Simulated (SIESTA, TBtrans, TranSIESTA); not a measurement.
# Rh chain with one bond drawn out by 2.0 Å: electron transport

Wanted: T(E) and the current-voltage curve of Rh chain with one bond drawn out by 2.0 Å. The current runs along the third cell vector; the first and last atoms are layers of the leads.

Method: PBE, numerical atomic orbitals (SZP), PseudoDojo norm-conserving files converted to PSML; Green functions with half-infinite leads, in the first sound run; inputs show where later runs differ, in SIESTA 5.4.2, TranSIESTA 5.4.2 and TBtrans 5.4.2.

### 1. Starting point

The cell holds 12 atoms: 12 Rh. Its edges and angles: a = 9.000 Å, b = 9.000 Å, c = 29.600 Å, α = 90.0°, β = 90.0°, γ = 90.0°. Regions: left electrode layer, 4 atoms (4 Rh); scattering region, 4 atoms (4 Rh); right electrode layer, 4 atoms (4 Rh). Vacuum lies along a and b. The structure's axis is c.

Coordinates:

```
Rh
1.0
     9.00000    0.00000    0.00000
     0.00000    9.00000    0.00000
     0.00000    0.00000   29.60000
Rh
12
Direct
  0.50000 0.50000 0.03885
  0.50000 0.50000 0.11655
  0.50000 0.50000 0.19426
  0.50000 0.50000 0.27196
  0.50000 0.50000 0.34966
  0.50000 0.50000 0.42736
  0.50000 0.50000 0.57264
  0.50000 0.50000 0.65034
  0.50000 0.50000 0.72804
  0.50000 0.50000 0.80574
  0.50000 0.50000 0.88345
  0.50000 0.50000 0.96115
```

### 2. One principal layer of the lead

First the electrode alone: a periodic run of one principal layer, saved for the self-energies. Its Fermi level is the reference for all that follows.

ELEC.fdf

```
SystemLabel ELEC
NumberOfAtoms 4
NumberOfSpecies 1
%block ChemicalSpeciesLabel
  1 45 Rh
%endblock ChemicalSpeciesLabel
LatticeConstant 1.0 Ang
%block LatticeVectors
  9.000000 0.000000 0.000000
  0.000000 9.000000 0.000000
  0.000000 0.000000 9.200000
%endblock LatticeVectors
AtomicCoordinatesFormat Ang
%block AtomicCoordinatesAndAtomicSpecies
  4.500000 4.500000 1.150000 1
  4.500000 4.500000 3.450000 1
  4.500000 4.500000 5.750000 1
  4.500000 4.500000 8.050000 1
%endblock AtomicCoordinatesAndAtomicSpecies
XC.Functional GGA
XC.Authors PBE
PAO.BasisSize SZP
PAO.EnergyShift 0.01 Ry
PAO.SplitNorm 0.15
Mesh.Cutoff 300 Ry
ElectronicTemperature 300 K
Spin non-polarized
MaxSCFIterations 200
SCF.MustConverge true
SCF.DM.Tolerance 0.0001
SCF.H.Tolerance 0.001 eV
SCF.Mixer.Method Pulay
SCF.Mixer.Weight 0.1
SCF.Mixer.History 10
WriteMullikenPop 1
%block kgrid.MonkhorstPack
  1 0 0 0.0
  0 1 0 0.0
  0 0 34 0.0
%endblock kgrid.MonkhorstPack
Diag.ParallelOverK true
TS.HS.Save true
TS.DE.Save true
```

Run with:

```console
> OMP_NUM_THREADS=1 mpirun -n 4 siesta ELEC.fdf > main.lead.out
```

Log:

```text
[set-up: chosen lines alone; mixer, timer, moment and ruler lines and repeats of a warning are left out throughout]
                           *  WELCOME TO SIESTA  *
reinit: Reading from file ELEC.fdf
reinit: System Label: ELEC
Semicore shell(s) with  8 electrons included in the valence for Rh
%block PAO.Basis                 # Define Basis set
# WARNING: This information might be incomplete!
Rh                    5                    # Species label, number of l-shells
 n=4   0   1                         # n, l, Nzeta
   2.635
   1.000
 n=5   0   1                         # n, l, Nzeta
   7.297
   1.000
 n=4   1   1                         # n, l, Nzeta
   2.985
   1.000
 n=5   1   1                         # n, l, Nzeta
   7.297
   1.000
 n=4   2   1                         # n, l, Nzeta
   4.772
   1.000
%endblock PAO.Basis
siesta: System type = chain
initatomlists: Number of atoms, orbitals, and projectors:      4    52    72
redata: Spin configuration                          = none
redata: Mesh Cutoff                                 =   300.0000 Ry
redata: Max. number of SCF Iter                     =      200
Total number of electrons:    68.000000
siesta: k-grid: Number of k-points = 18
Attempting to read DM from file... Failed...
InitMesh: MESH = 96 x 96 x 96 = 884736
InitMesh: Mesh cutoff (required, used) =   300.000   300.932 Ry
[...]
iscf     Eharris(eV)        E_KS(eV)     FreeEng(eV)     dDmax    Ef(eV) dHmax(eV)
   scf:    1   -12718.629714   -12737.835293   -12737.893715  0.498222 -1.905804 10.948170
   scf:    2   -12743.845371   -12741.006280   -12741.062460  0.051953 -2.562595  8.049651
   scf:    3   -12746.381473   -12744.476828   -12744.531862  0.139848 -4.200187  1.199602
   scf:    4   -12744.527083   -12744.574499   -12744.633557  0.062582 -4.589480  1.012869
   scf:    5   -12743.729874   -12744.205109   -12744.258702  0.053767 -5.020767  2.549693
   scf:    6   -12744.428494   -12744.337123   -12744.397065  0.063965 -4.790051  2.242125
   scf:    7   -12744.764578   -12744.641156   -12744.701486  0.056756 -4.255800  0.051163
   scf:    8   -12744.641200   -12744.641190   -12744.701571  0.001589 -4.252039  0.043833
   scf:    9   -12744.641353   -12744.641287   -12744.701666  0.000692 -4.244091  0.015034
   scf:   10   -12744.641298   -12744.641293   -12744.701675  0.000157 -4.242442  0.009014
   scf:   11   -12744.641284   -12744.641290   -12744.701681  0.000357 -4.240520  0.002065
mix: Pulay -- inversion failed, > SVD [rank/size] 4 / 9
   scf:   12   -12744.641285   -12744.641288   -12744.701681  0.000088 -4.240057  0.000461
SCF Convergence by DM+H criterion
max |DM_out - DM_in|         :     0.0000884806
max |H_out - H_in|      (eV) :     0.0004612767
SCF cycle converged after 12 iterations
[...]
siesta: E_KS(eV) =           -12744.6413
[...]
Max    0.000000    constrained
[...]
siesta: Final energy (eV):
siesta:  Band Struct. =   -2058.248226
siesta:       Kinetic =    4284.103132
siesta:       Hartree =   10012.208257
siesta:         Edftu =       0.000000
siesta:       Eso     =       0.000000
siesta:    Ext. field =       0.000000
siesta:         Exch. =   -1939.211384
siesta:         Corr. =    -117.312962
siesta:     Bulk bias =       0.000000
siesta:   Exch.-corr. =   -2056.524347
siesta:  Ion-electron =  -24664.323920
siesta:       Ion-ion =    -320.104409
siesta:       Ekinion =       0.000000
siesta: D3 dispersion =       0.000000
siesta:         Total =  -12744.641288
siesta:         Fermi =      -4.240057
[...]
WARNING: BASIS_ENTHALPY and BASIS_HARRIS_ENTHALPY files are deprecated. They will be removed in future releases.
[...]
Mulliken Atomic Populations:
Atom #   charge [q] valence [e]  Species
     1    -0.000000   17.000000  Rh
     2    -0.000000   17.000000  Rh
     3     0.000000   17.000000  Rh
     4     0.000000   17.000000  Rh
--------------------
 Total    -0.000000
[...]
Job completed
Job completed
```

Wall time 6.1 s (4 MPI ranks of Arm Neoverse N1, shared host); peak memory 0.7 GiB.

This step gave:

```yaml
free_energy: -12744.7017 eV
fermi_energy: -4.240 eV
orbitals: 52
largest_coupling_past_the_next_principal_layer: 0 eV
```

SIESTA lists orbital radii in bohr. The longest on the lead's atoms, 7.30 bohr, is 3.86 Å, so two such orbitals overlap up to 7.72 Å; the nearest atoms of layers two apart are 11.50 Å apart. The projectors of the pseudopotentials let the Hamiltonian reach a little farther than the overlap.

The open system couples each principal layer to its neighbours alone. The stored Hamiltonian has no element past the next layer.

### 3. Self-consistent junction, 0 V, case first run

This step: PBE, numerical atomic orbitals (SZP), PseudoDojo norm-conserving files converted to PSML; open system by non-equilibrium Green functions (TranSIESTA 5.4.2).

The scattering region is made self-consistent with the leads attached; the density comes from a contour in the complex plane, and the charge is free to flow in or out.

DEV.fdf

```
SystemLabel DEV
NumberOfAtoms 12
NumberOfSpecies 1
%block ChemicalSpeciesLabel
  1 45 Rh
%endblock ChemicalSpeciesLabel
LatticeConstant 1.0 Ang
%block LatticeVectors
  9.000000 0.000000 0.000000
  0.000000 9.000000 0.000000
  0.000000 0.000000 29.600000
%endblock LatticeVectors
AtomicCoordinatesFormat Ang
%block AtomicCoordinatesAndAtomicSpecies
  4.500000 4.500000 1.150000 1
  4.500000 4.500000 3.450000 1
  4.500000 4.500000 5.750000 1
  4.500000 4.500000 8.050000 1
  4.500000 4.500000 10.350000 1
  4.500000 4.500000 12.650000 1
  4.500000 4.500000 16.950000 1
  4.500000 4.500000 19.250000 1
  4.500000 4.500000 21.550000 1
  4.500000 4.500000 23.850000 1
  4.500000 4.500000 26.150000 1
  4.500000 4.500000 28.450000 1
%endblock AtomicCoordinatesAndAtomicSpecies
XC.Functional GGA
XC.Authors PBE
PAO.BasisSize SZP
PAO.EnergyShift 0.01 Ry
PAO.SplitNorm 0.15
Mesh.Cutoff 300 Ry
ElectronicTemperature 300 K
Spin non-polarized
MaxSCFIterations 200
SCF.MustConverge true
SCF.DM.Tolerance 0.002
SCF.H.Tolerance 0.03 eV
TS.SCF.DM.Tolerance 0.0001
TS.SCF.H.Tolerance 2.205e-04 Ry
SCF.Mixer.Method Pulay
SCF.Mixer.Weight 0.1
SCF.Mixer.History 10
WriteMullikenPop 1
%block kgrid.MonkhorstPack
  1 0 0 0.0
  0 1 0 0.0
  0 0 6 0.0
%endblock kgrid.MonkhorstPack
%block TS.Elecs
  Left
  Right
%endblock TS.Elecs
%block TS.Elec.Left
  HS ELEC.TSHS
  DM-init bulk
  chemical-potential Left
  semi-inf-direction -A3
  electrode-position 1
  bulk true
  Eta 0.0001 eV
  Out-of-core true
  tbt.Out-of-core false
%endblock TS.Elec.Left
%block TS.Elec.Right
  HS ELEC.TSHS
  DM-init bulk
  chemical-potential Right
  semi-inf-direction +A3
  electrode-position end -1
  bulk true
  Eta 0.0001 eV
  Out-of-core true
  tbt.Out-of-core false
%endblock TS.Elec.Right
%block TS.ChemPots
  Left
  Right
%endblock TS.ChemPots
%block TS.ChemPot.Left
  mu V/2
  contour.eq
    begin
      C-Left
      T-Left
    end
%endblock TS.ChemPot.Left
%block TS.Contour.C-Left
  part circle
  from -100.0 eV + V/2 to -10 kT + V/2
  points 40
  method g-legendre
%endblock TS.Contour.C-Left
%block TS.Contour.T-Left
  part tail
  from prev to inf
  points 10
  method g-fermi
%endblock TS.Contour.T-Left
%block TS.ChemPot.Right
  mu -V/2
  contour.eq
    begin
      C-Right
      T-Right
    end
%endblock TS.ChemPot.Right
%block TS.Contour.C-Right
  part circle
  from -100.0 eV - V/2 to -10 kT - V/2
  points 40
  method g-legendre
%endblock TS.Contour.C-Right
%block TS.Contour.T-Right
  part tail
  from prev to inf
  points 10
  method g-fermi
%endblock TS.Contour.T-Right
TS.Elecs.Neglect.Principal true
TS.Contours.Eq.Pole 2.5 eV
%block TS.Contours.nEq
  neq
%endblock TS.Contours.nEq
%block TS.Contour.nEq.neq
  part line
  from -|V|/2 - 5 kT to |V|/2 + 5 kT
  delta 0.02 eV
  method mid-rule
%endblock TS.Contour.nEq.neq
SaveElectrostaticPotential true
DM.UseSaveDM true
SolutionMethod transiesta
TS.Voltage 0 eV
TS.SCF.dQ.Converge false
TS.Contours.nEq.Eta 0.005 eV
```

Run with:

```console
> OMP_NUM_THREADS=1 mpirun -n 4 siesta DEV.fdf > main.scf0.out
```

Log:

```text
[set-up: chosen lines alone; mixer, timer, moment and ruler lines and repeats of a warning are left out throughout]
                           *  WELCOME TO SIESTA  *
reinit: Reading from file DEV.fdf
reinit: System Label: DEV
Semicore shell(s) with  8 electrons included in the valence for Rh
# WARNING: This information might be incomplete!
siesta: System type = chain
initatomlists: Number of atoms, orbitals, and projectors:     12   156   216
redata: Spin configuration                          = none
redata: Mesh Cutoff                                 =   300.0000 Ry
redata: Max. number of SCF Iter                     =      200
Total number of electrons:   204.000000
siesta: k-grid: Number of k-points = 4
ts: Voltage                                         =    0.0000 Volts
ts: Electronic temperature                          =  300.000000 K
ts: Solution method                                 =    BTD
ts:           >> Electrodes <<
ts: >> Left
ts:   Semi-infinite direction for electrode         = negative wrt. E3
ts:   Chemical shift                                =    0.000000 eV
ts:   Electronic temperature                        =  300.000000 K
ts:   Bulk H, S in electrode region                 =    T
ts: >> Right
ts:   Semi-infinite direction for electrode         = positive wrt. E3
ts:   Chemical shift                                =    0.000000 eV
ts:   Electronic temperature                        =  300.000000 K
ts:   Bulk H, S in electrode region                 =    T
ts:            >> Residual contour <<
ts:    Number of poles                              =   16
ts:          >> Equilibrium contour <<
 Left principal cell is perfect!
 Right principal cell is perfect!
Attempting to read DM, EDM from TSDE file... Failed...
Attempting to read DM from file... Failed...
transiesta: Initialization run using siesta
InitMesh: MESH = 96 x 96 x 320 = 2949120
InitMesh: Mesh cutoff (required, used) =   300.000   314.456 Ry
[...]
iscf     Eharris(eV)        E_KS(eV)     FreeEng(eV)     dDmax    Ef(eV) dHmax(eV)
   scf:    1   -38149.651390   -38208.900651   -38209.060005  0.658322 -1.925198 12.068624
   scf:    2   -37519.870818   -37995.641352   -37995.758267  1.196399 -2.292418 95.676629
   scf:    3   -37800.175766   -37901.962583   -37902.094322  0.141236 -2.041574112.931244
   scf:    4   -36079.304049   -37726.157542   -37726.268361  1.463855 -3.621781107.069946
   scf:    5   -38031.345581   -37892.772801   -37892.907530  0.472905 -3.684632 93.188921
   scf:    6   -37853.249423   -37875.445066   -37875.599609  0.254775 -3.820584 94.125190
   scf:    7   -37770.818380   -37845.359139   -37845.466200  0.641172 -4.109448104.149582
   scf:    8   -37874.596676   -37860.078328   -37860.182514  0.030282 -4.101719102.340223
   scf:    9   -36593.400299   -37834.930728   -37835.011501  1.907662 -3.899221105.095627
   scf:   10   -38249.484935   -38167.420487   -38167.590244  1.391930 -4.368941 24.282251
   scf:   11   -38108.599951   -38186.152453   -38186.290273  0.507873 -4.540323 40.438630
   scf:   12   -37559.990938   -38038.229934   -38038.369276  1.359811 -4.151201 74.277861
[... 42 further cycles ...]
ts-scf:   10   -48322.482749   -48321.076119   -48321.076119  0.062606 -4.281704  1.835050
ts-q:         D        E1        C1        E2        C2         dQ
ts-q:    67.197    67.245     0.797    67.245     0.797  0.362E-01
ts-scf:   11   -48321.015870   -48321.121797   -48321.121797  0.035336 -4.281704  0.936869
ts-q:    67.099    67.245     0.797    67.245     0.798 -0.600E-01
ts-scf:   12   -48320.347149   -48320.762988   -48320.762988  0.022535 -4.281704  0.900119
ts-q:    67.107    67.245     0.797    67.245     0.797 -0.527E-01
ts-scf:   13   -48320.827161   -48320.807164   -48320.807164  0.013071 -4.281704  0.354147
ts-q:    67.121    67.245     0.797    67.245     0.797 -0.392E-01
ts-scf:   14   -48320.925894   -48320.865284   -48320.865284  0.002487 -4.281704  0.216662
ts-q:    67.141    67.245     0.797    67.245     0.797 -0.188E-01
ts-scf:   15   -48321.050646   -48320.957054   -48320.957054  0.005635 -4.281704  0.072479
ts-q:    67.134    67.245     0.797    67.245     0.797 -0.258E-01
ts-scf:   16   -48320.899458   -48320.929013   -48320.929013  0.001594 -4.281704  0.027957
ts-q:    67.136    67.245     0.797    67.245     0.797 -0.238E-01
ts-scf:   17   -48320.947984   -48320.938321   -48320.938321  0.000427 -4.281704  0.003337
ts-q:    67.136    67.245     0.797    67.245     0.797 -0.236E-01
ts-scf:   18   -48320.940673   -48320.939483   -48320.939483  0.000126 -4.281704  0.002015
ts-q:    67.136    67.245     0.797    67.245     0.797 -0.238E-01
ts-scf:   19   -48320.937084   -48320.938301   -48320.938301  0.000240 -4.281704  0.009289
ts-q:    67.136    67.245     0.797    67.245     0.797 -0.237E-01
ts-scf:   20   -48320.938610   -48320.938453   -48320.938453  0.000183 -4.281704  0.001635
ts-q:    67.136    67.245     0.797    67.245     0.797 -0.237E-01
ts-scf:   21   -48320.939097   -48320.938769   -48320.938769  0.000018 -4.281704  0.000561
SCF Convergence by DM+H criterion
max |DM_out - DM_in|         :     0.0000178538
max |H_out - H_in|      (eV) :     0.0005612874
     Q(TS) - Q(dev)          :    -0.0236743493
SCF cycle converged after 21 iterations
[...]
siesta: E_KS(eV) =           -38231.7680
[...]
Max    1.243624    constrained
[...]
Max    1.103625    constrained
[...]
transiesta: Charge distribution, target =    204.00000
Total charge                  [Q]  :    203.97633
Device                        [D]  :     67.13627
Left                          [E1] :    67.24546
Left                 / device [C1] :     0.79730
Right                         [E2] :    67.24546
Right                / device [C2] :     0.79730
Other                         [O]  :      0.75454
Excess charge                [dQ]  : -2.36743E-02
[...]
siesta: Final energy (eV):
siesta:  Band Struct. =   -6168.353140
siesta:       Kinetic =   12855.932399
siesta:       Hartree =   29895.186542
siesta:         Edftu =       0.000000
siesta:       Eso     =       0.000000
siesta:    Ext. field =       0.000000
siesta:         Exch. =   -5817.112807
siesta:         Corr. =    -351.371874
siesta:     Bulk bias =       0.000000
siesta:   Exch.-corr. =   -6168.484681
siesta:  Ion-electron =  -73708.999920
siesta:       Ion-ion =   -1105.402376
siesta:       Ekinion =       0.000000
siesta: D3 dispersion =       0.000000
siesta:         Total =  -38231.768036
ts:         E-dN  =       0.000000
ts:     Band Stru =   -2049.955773
ts:       Kinetic =    4294.186871
ts:      Ion-elec =  -75236.425124
ts:         Total =  -48320.938769
siesta:         Fermi =      -4.281704
siesta: Atomic forces (eV/Ang):
siesta:      1    0.000000    0.000000    0.008680
siesta:      2   -0.000000   -0.000000    0.022441
siesta:      3    0.000000    0.000000    0.027000
siesta:      4   -0.000000   -0.000000    1.243583
siesta:      5   -0.000000    0.000000   -0.318114
siesta:      6    0.000000    0.000000   -1.103574
siesta:      7   -0.000000   -0.000000    1.103625
siesta:      8    0.000000   -0.000000    0.318128
siesta:      9    0.000000    0.000000   -1.243624
siesta:     10    0.000000    0.000000   -0.027008
siesta:     11    0.000000    0.000000   -0.022449
siesta:     12   -0.000000   -0.000000   -0.008688
siesta: ----------------------------------------
siesta:    Tot    0.000000    0.000000   -0.000000
[...]
WARNING: BASIS_ENTHALPY and BASIS_HARRIS_ENTHALPY files are deprecated. They will be removed in future releases.
[...]
Mulliken Atomic Populations:
Atom #   charge [q] valence [e]  Species
     1    -0.000000   17.000000  Rh
     2    -0.000002   17.000002  Rh
     3    -0.000926   17.000926  Rh
     4    -0.020449   17.020449  Rh
     5    -0.107196   17.107196  Rh
     6     0.140403   16.859597  Rh
     7     0.140409   16.859591  Rh
     8    -0.107189   17.107189  Rh
     9    -0.020449   17.020449  Rh
    10    -0.000926   17.000926  Rh
    11    -0.000002   17.000002  Rh
    12     0.000000   17.000000  Rh
--------------------
 Total     0.023674
[...]
dhscf: Vacuum level (max, mean) =    0.082960   -0.073315 eV
[...]
Job completed
Job completed
```

It took 72 s on 4 MPI ranks; peak memory 1 GiB.

This step gave:

```
orbitals                         : 156
excess charge of the open region : -0.0237 e
```

The open region is not held to a fixed charge; it ends 0.024 electron under neutrality, which is small. The largest force on an atom between the electrode layers and over 3 Å from them is 1.1 eV/Å, so this geometry lies well off its minimum at this level.

(Continued in part 2 of 4.)

[Logs are printed without paths, hosts, clocks, repeated set-up lines and the standing remarks that a program may print on its own settings, such as how far it seeks lower states.]

[Hosts, paths, dates, database ids (printed as entryN), source tags and the programs' standing remarks are cut or masked in the printed files.]

[The hand estimate by Mott's formula is printed only where it lies within 25 % of the full integral.]
